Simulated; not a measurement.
Entries from a set of simulations; values are calculated unless marked as measured.

```xyz
26
Lattice="2.751 0.000 0.000 0.000 2.751 0.000 0.000 0.000 65.428" Properties=species:S:1:pos:R:3 subject="Gap series from Pd(100) / 4.75 Å vacuum / Pd(100)" method="plane-wave DFT, PBE, PAW files; density and current solved under bias between two reservoirs (Landauer), atoms on ideal sites; PAW set soft_1" program="unnamed code" settings_of_one_run="cutoff 420 eV, 7×7×1 k-mesh, Fermi-Dirac occupations, smearing width 0.1 eV, left face Pd(100), right face Pd(100), gap 4.75 A, plane to plane, PAW set soft 1" cost="3 runs, 22 min in all on 4 threads of Intel Xeon Platinum 8488C (Sapphire Rapids), shared host (the runs of this entry)" notes="The program’s warnings: xc potential rough in thin density. On every other k-point the current at 4.75 Å differs by up to 4.1 % (at 0.6 V), a sign, though no proof, that the mesh serves." i_v_at_0p6_v_gap_3p25_a="0.4807 G0 per cell" i_v_at_0p6_v_gap_4p75_a="0.09568 G0 per cell" i_v_at_0p6_v_gap_6p5_a="0.003184 G0 per cell" decay_constant_beta_over_all_gaps="1.55 Å⁻¹" decay_constant_beta_between_the_two_widest_gaps="1.94 Å⁻¹" apparent_barrier_2beta_2_8m_from_the_widest_gaps="3.60 eV"
Pd    0.000    0.000    7.000
Pd    1.375    1.375    8.945
Pd    0.000    0.000   10.890
Pd    1.375    1.375   12.835
Pd    0.000    0.000   14.780
Pd    1.375    1.375   16.724
Pd    0.000    0.000   18.669
Pd    1.375    1.375   20.614
Pd    0.000    0.000   22.559
Pd    1.375    1.375   24.504
Pd    0.000    0.000   26.449
Pd    1.375    1.375   28.394
Pd    0.000    0.000   30.339
Pd    0.000    0.000   35.089
Pd    1.375    1.375   37.034
Pd    0.000    0.000   38.979
Pd    1.375    1.375   40.924
Pd    0.000    0.000   42.868
Pd    1.375    1.375   44.813
Pd    0.000    0.000   46.758
Pd    1.375    1.375   48.703
Pd    0.000    0.000   50.648
Pd    1.375    1.375   52.593
Pd    0.000    0.000   54.538
Pd    1.375    1.375   56.483
Pd    0.000    0.000   58.428
```

[Logs are printed without paths, hosts, clocks, repeated set-up lines and the standing remarks that a program may print on its own settings, such as how far it seeks lower states.]

[Hosts, paths, dates, database ids (printed as entryN), source tags and the programs' standing remarks are cut or masked in the printed files.]
